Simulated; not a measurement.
# Converging the field response of a KCl (001) film

Aim: a convergence study of the equivalent conductor thickness of a KCl (001) film, with the cost of each setting.

Main program and level: unnamed code; plane-wave DFT, PBE, built-in PAW, in the first sound run; inputs show where later runs differ.

Report form: the programs' logs are mostly left out.

**1. Set-up**

The cell holds 10 atoms: 5 K and 5 Cl. Its edges and angles: a = 4.448 Å, b = 4.448 Å, c = 30.580 Å, α = 90.0°, β = 90.0°, γ = 90.0°. It derives from KCl (rocksalt KCl). Vacuum lies along c.

**2. Run, setting first choice**

The first choice: the default cutoff of 420 eV, a 6×6×1 mesh, 18 Å of vacuum, 0.1 V/Å and a tight threshold. Each later run changes one input against this one; other functionals and files bring their own cutoffs.

Contents of input.yaml:

```yaml
crystal:
  lattice:
    - [4.44770165, 0.0, 0.0]
    - [0.0, 4.44770165, 0.0]
    - [0.0, 0.0, 30.58]
  atoms:
    - { symbol: K, position: [0.5, 0.5, 0.2943100065] }
    - { symbol: Cl, position: [0.0, 0.0, 0.2943100065] }
    - { symbol: K, position: [0.0, 0.0, 0.3971550033] }
    - { symbol: Cl, position: [0.5, 0.5, 0.3971550033] }
    - { symbol: K, position: [0.5, 0.5, 0.5] }
    - { symbol: Cl, position: [0.0, 0.0, 0.5] }
    - { symbol: K, position: [0.0, 0.0, 0.6028449967] }
    - { symbol: Cl, position: [0.5, 0.5, 0.6028449967] }
    - { symbol: K, position: [0.5, 0.5, 0.7056899935] }
    - { symbol: Cl, position: [0.0, 0.0, 0.7056899935] }
kpoints:
  mp_grid: { grid: [6, 6, 1] }
hamiltonian:
  xc: pbe
scf:
  occupations: { method: fixed }
  convergence: { dr2_threshold: 1.0e-10 }
efield:
  axis: 3
  dipole_correction: true
  ramp_position: 0.97
  ramp_width: 0.06
  amplitude: 0.1
output:
  write_potential: true
  write_density: true
  volumetric_format: npy
```

Launch:

```bash
dft run input.yaml --threads 4 --pin off --max-ram 6144MiB --backend cpu --events-out ev --progress --plain --runs-dir out
```

Elapsed: 16 s, on 4 threads of Intel Xeon Platinum 8375C at 2.90GHz (Ice Lake), shared host; peak memory 1.1 GiB.

Numbers from this step:

| Quantity | Value |
| --- | --- |
| gap on the k-mesh | 4.436 eV |
| dipole along the normal | 0.1002 e·Å |
| equivalent conductor thickness p/(ε₀AE) | 9.161 Å |

Running mean over 3.145 Å of the planar mean, with the applied field; the ramp of the sawtooth is left out. The electron's electrostatic potential energy less the highest filled level by z:

```
z (Å)  electron's electrostatic potential energy less the highest filled level (eV)
    4                                                                          5.20
    5                                                                          5.30
    6                                                                          5.36
    7                                                                          4.52
    8                                                                          1.47
    9                                                                         0.959
   10                                                                          1.02
   11                                                                          1.08
   12                                                                          1.13
   13                                                                          1.17
   14                                                                          1.21
   15                                                                          1.25
   16                                                                          1.29
   17                                                                          1.34
   18                                                                          1.38
   19                                                                          1.43
   20                                                                          1.46
   21                                                                          1.48
   22                                                                          1.56
   23                                                                          3.31
   24                                                                          6.03
   25                                                                          6.37
   26                                                                          6.49
   27                                                                          6.59
```

The dipole corresponds to a conductor 9.161 Å thick.

**3. Run, box 30.6 Å**

Changes to input.yaml since step 2:

```diff
@@ -29,2 +29,4 @@
   amplitude: 0.1
+basis:
+  ecutwfc: "250 eV"
 output:
```

Elapsed: 6.2 s, on 4 threads; peak memory 0.67 GiB; 20 s of CPU time.

The dipole corresponds to a conductor 9.155 Å thick, -0.07 % from the first choice, at 0.45 times its CPU time.

**4. Single point, box 30.6 Å**

Changes to input.yaml since step 3:

```diff
@@ -30,3 +30,3 @@
 basis:
-  ecutwfc: "250 eV"
+  ecutwfc: "330 eV"
 output:
```

Elapsed: 8.9 s, on 4 threads; peak memory 0.84 GiB; 30 s of CPU time.

The dipole corresponds to a conductor 9.161 Å thick, -0.00 % from the first choice, at 0.69 times its CPU time.

**5. Run, box 30.6 Å (run 2)**

Changes to input.yaml since step 4:

```diff
@@ -30,3 +30,3 @@
 basis:
-  ecutwfc: "330 eV"
+  ecutwfc: "600 eV"
 output:
```

The job ended after 22 s (4 threads; peak memory 1.6 GiB).

The dipole corresponds to a conductor 9.162 Å thick, +0.00 % from the first choice, at 1.7 times its CPU time.

**6. Run, box 30.6 Å (run 3)**

Changes to input.yaml since step 5:

```diff
@@ -17,3 +17,3 @@
 kpoints:
-  mp_grid: { grid: [6, 6, 1] }
+  mp_grid: { grid: [1, 1, 1] }
 hamiltonian:
@@ -29,4 +29,2 @@
   amplitude: 0.1
-basis:
-  ecutwfc: "600 eV"
 output:
```

It took 1.6 s on 4 threads; peak memory 0.52 GiB; 4.5 s of CPU time.

The dipole corresponds to a conductor 9.882 Å thick, +7.86 % from the first choice, at 0.10 times its CPU time.

**7. Run, box 30.6 Å (run 4)**

Changes to input.yaml since step 6:

```diff
@@ -17,3 +17,3 @@
 kpoints:
-  mp_grid: { grid: [1, 1, 1] }
+  mp_grid: { grid: [2, 2, 1] }
 hamiltonian:
```

Run time: 2 s. Hardware: 4 threads; peak memory 0.81 GiB.

The dipole corresponds to a conductor 9.185 Å thick, +0.26 % from the first choice, at 0.16 times its CPU time.

**8. Single point, box 30.6 Å (run 2)**

Changes to input.yaml since step 7:

```diff
@@ -17,3 +17,3 @@
 kpoints:
-  mp_grid: { grid: [2, 2, 1] }
+  mp_grid: { grid: [3, 3, 1] }
 hamiltonian:
```

Elapsed: 3 s, on 4 threads; peak memory 0.79 GiB.

The dipole corresponds to a conductor 9.162 Å thick, +0.01 % from the first choice, at 0.24 times its CPU time.

**9. Run, box 30.6 Å (run 5)**

Changes to input.yaml since step 8:

```diff
@@ -17,3 +17,3 @@
 kpoints:
-  mp_grid: { grid: [3, 3, 1] }
+  mp_grid: { grid: [12, 12, 1] }
 hamiltonian:
```

Run time: 21 s. Hardware: 4 threads; peak memory 1.6 GiB.

The dipole corresponds to a conductor 9.161 Å thick, +0.00 % from the first choice, at 1.8 times its CPU time.

**10. Single point, box 22.6 Å**

The cell differs from the one that the last finished run ended in (c 30.580 → 22.580 Å).

input.yaml, the sections that differ from step 9:

```yaml
crystal:
  lattice:
    - [4.44770165, 0.0, 0.0]
    - [0.0, 4.44770165, 0.0]
    - [0.0, 0.0, 22.58]
  atoms:
    - { symbol: K, position: [0.5, 0.5, 0.2214348981] }
    - { symbol: Cl, position: [0.0, 0.0, 0.2214348981] }
    - { symbol: K, position: [0.0, 0.0, 0.3607174491] }
    - { symbol: Cl, position: [0.5, 0.5, 0.3607174491] }
    - { symbol: K, position: [0.5, 0.5, 0.5] }
    - { symbol: Cl, position: [0.0, 0.0, 0.5] }
    - { symbol: K, position: [0.0, 0.0, 0.6392825509] }
    - { symbol: Cl, position: [0.5, 0.5, 0.6392825509] }
    - { symbol: K, position: [0.5, 0.5, 0.7785651019] }
    - { symbol: Cl, position: [0.0, 0.0, 0.7785651019] }
kpoints:
  mp_grid: { grid: [6, 6, 1] }
# hamiltonian, scf, efield, output: as in step 9
```

It took 5.4 s on 4 threads; peak memory 0.87 GiB; 20 s of CPU time.

The dipole corresponds to a conductor 9.155 Å thick, -0.07 % from the first choice, at 0.46 times its CPU time.

**11. Single point, box 26.6 Å**

The cell differs from the one that the last finished run ended in (c 22.580 → 26.580 Å).

input.yaml, the sections that differ from step 10:

```yaml
crystal:
  lattice:
    - [4.44770165, 0.0, 0.0]
    - [0.0, 4.44770165, 0.0]
    - [0.0, 0.0, 26.58]
  atoms:
    - { symbol: K, position: [0.5, 0.5, 0.2633559067] }
    - { symbol: Cl, position: [0.0, 0.0, 0.2633559067] }
    - { symbol: K, position: [0.0, 0.0, 0.3816779533] }
    - { symbol: Cl, position: [0.5, 0.5, 0.3816779533] }
    - { symbol: K, position: [0.5, 0.5, 0.5] }
    - { symbol: Cl, position: [0.0, 0.0, 0.5] }
    - { symbol: K, position: [0.0, 0.0, 0.6183220467] }
    - { symbol: Cl, position: [0.5, 0.5, 0.6183220467] }
    - { symbol: K, position: [0.5, 0.5, 0.7366440933] }
    - { symbol: Cl, position: [0.0, 0.0, 0.7366440933] }
# kpoints, hamiltonian, scf, efield, output: as in step 10
```

Elapsed: 6.5 s, on 4 threads; peak memory 0.98 GiB; 24 s of CPU time.

The dipole corresponds to a conductor 9.161 Å thick, -0.00 % from the first choice, at 0.55 times its CPU time.

**12. Single point, box 38.6 Å**

The cell differs from the one that the last finished run ended in (c 26.580 → 38.580 Å).

input.yaml, the sections that differ from step 11:

```yaml
crystal:
  lattice:
    - [4.44770165, 0.0, 0.0]
    - [0.0, 4.44770165, 0.0]
    - [0.0, 0.0, 38.58]
  atoms:
    - { symbol: K, position: [0.5, 0.5, 0.3369621566] }
    - { symbol: Cl, position: [0.0, 0.0, 0.3369621566] }
    - { symbol: K, position: [0.0, 0.0, 0.4184810783] }
    - { symbol: Cl, position: [0.5, 0.5, 0.4184810783] }
    - { symbol: K, position: [0.5, 0.5, 0.5] }
    - { symbol: Cl, position: [0.0, 0.0, 0.5] }
    - { symbol: K, position: [0.0, 0.0, 0.5815189217] }
    - { symbol: Cl, position: [0.5, 0.5, 0.5815189217] }
    - { symbol: K, position: [0.5, 0.5, 0.6630378434] }
    - { symbol: Cl, position: [0.0, 0.0, 0.6630378434] }
# kpoints, hamiltonian, scf, efield, output: as in step 11
```

Run time: 9.8 s. Hardware: 4 threads; peak memory 1.3 GiB; 37 s of CPU time.

The dipole corresponds to a conductor 9.160 Å thick, -0.01 % from the first choice, at 0.84 times its CPU time.

**13. Run, box 30.6 Å (run 6)**

input.yaml, the sections that differ from step 12:

```yaml
crystal:
  lattice:
    - [4.44770165, 0.0, 0.0]
    - [0.0, 4.44770165, 0.0]
    - [0.0, 0.0, 30.58]
  atoms:
    - { symbol: K, position: [0.5, 0.5, 0.2943100065] }
    - { symbol: Cl, position: [0.0, 0.0, 0.2943100065] }
    - { symbol: K, position: [0.0, 0.0, 0.3971550033] }
    - { symbol: Cl, position: [0.5, 0.5, 0.3971550033] }
    - { symbol: K, position: [0.5, 0.5, 0.5] }
    - { symbol: Cl, position: [0.0, 0.0, 0.5] }
    - { symbol: K, position: [0.0, 0.0, 0.6028449967] }
    - { symbol: Cl, position: [0.5, 0.5, 0.6028449967] }
    - { symbol: K, position: [0.5, 0.5, 0.7056899935] }
    - { symbol: Cl, position: [0.0, 0.0, 0.7056899935] }
efield:
  axis: 3
  dipole_correction: true
  ramp_position: 0.97
  ramp_width: 0.06
  amplitude: 0.005
# kpoints, hamiltonian, scf, output: as in step 12
```

Wall time 7.4 s (4 threads); peak memory 1.1 GiB; 28 s of CPU time.

The dipole corresponds to a conductor 9.161 Å thick, -0.01 % from the first choice, at 0.63 times its CPU time.

**14. Single point, box 30.6 Å (run 3)**

Changes to input.yaml since step 13:

```diff
@@ -28,3 +28,3 @@
   ramp_width: 0.06
-  amplitude: 0.005
+  amplitude: 0.03
 output:
```

Wall time 7.1 s (4 threads); peak memory 1.1 GiB; 27 s of CPU time.

The dipole corresponds to a conductor 9.161 Å thick, -0.01 % from the first choice, at 0.62 times its CPU time.

**15. Single point, box 30.6 Å (run 4)**

Changes to input.yaml since step 14:

```diff
@@ -28,3 +28,3 @@
   ramp_width: 0.06
-  amplitude: 0.03
+  amplitude: 0.3
 output:
```

Elapsed: 7.9 s, on 4 threads; peak memory 1.1 GiB; 30 s of CPU time.

The dipole corresponds to a conductor 9.168 Å thick, +0.07 % from the first choice, at 0.68 times its CPU time.

**16. Run, box 30.6 Å (run 7)**

Changes to input.yaml since step 15:

```diff
@@ -22,3 +22,3 @@
   occupations: { method: fixed }
-  convergence: { dr2_threshold: 1.0e-10 }
+  convergence: { dr2_threshold: 0.0001 }
 efield:
@@ -28,3 +28,3 @@
   ramp_width: 0.06
-  amplitude: 0.3
+  amplitude: 0.1
 output:
```

Wall time 6.7 s (4 threads); peak memory 1.1 GiB.

The dipole corresponds to a conductor 9.162 Å thick, +0.01 % from the first choice, at 0.58 times its CPU time.

**17. Single point, box 30.6 Å (run 5)**

Changes to input.yaml since step 16:

```diff
@@ -22,3 +22,3 @@
   occupations: { method: fixed }
-  convergence: { dr2_threshold: 0.0001 }
+  convergence: { dr2_threshold: 1.0e-06 }
 efield:
```

It took 6.6 s on 4 threads; peak memory 1.1 GiB; 25 s of CPU time.

The dipole corresponds to a conductor 9.164 Å thick, +0.03 % from the first choice, at 0.57 times its CPU time.

**18. Run, box 30.6 Å (run 8)**

Changes to input.yaml since step 17:

```diff
@@ -22,3 +22,3 @@
   occupations: { method: fixed }
-  convergence: { dr2_threshold: 1.0e-06 }
+  convergence: { dr2_threshold: 1.0e-08 }
 efield:
```

Elapsed: 6.9 s, on 4 threads; peak memory 1.1 GiB; 26 s of CPU time.

The dipole corresponds to a conductor 9.162 Å thick, +0.00 % from the first choice, at 0.60 times its CPU time.

(Part 1 of 2 ends here.)

[Logs are printed without paths, hosts, clocks, repeated set-up lines and the standing remarks that a program may print on its own settings, such as how far it seeks lower states.]

[Hosts, paths, dates, database ids (printed as entryN), source tags and the programs' standing remarks are cut or masked in the printed files.]

[Maps of the electrostatic potential energy from the program leave out the sawtooth potential of an applied field or a dipole correction, so their vacuum need not be flat; planar profiles and work functions include it.]
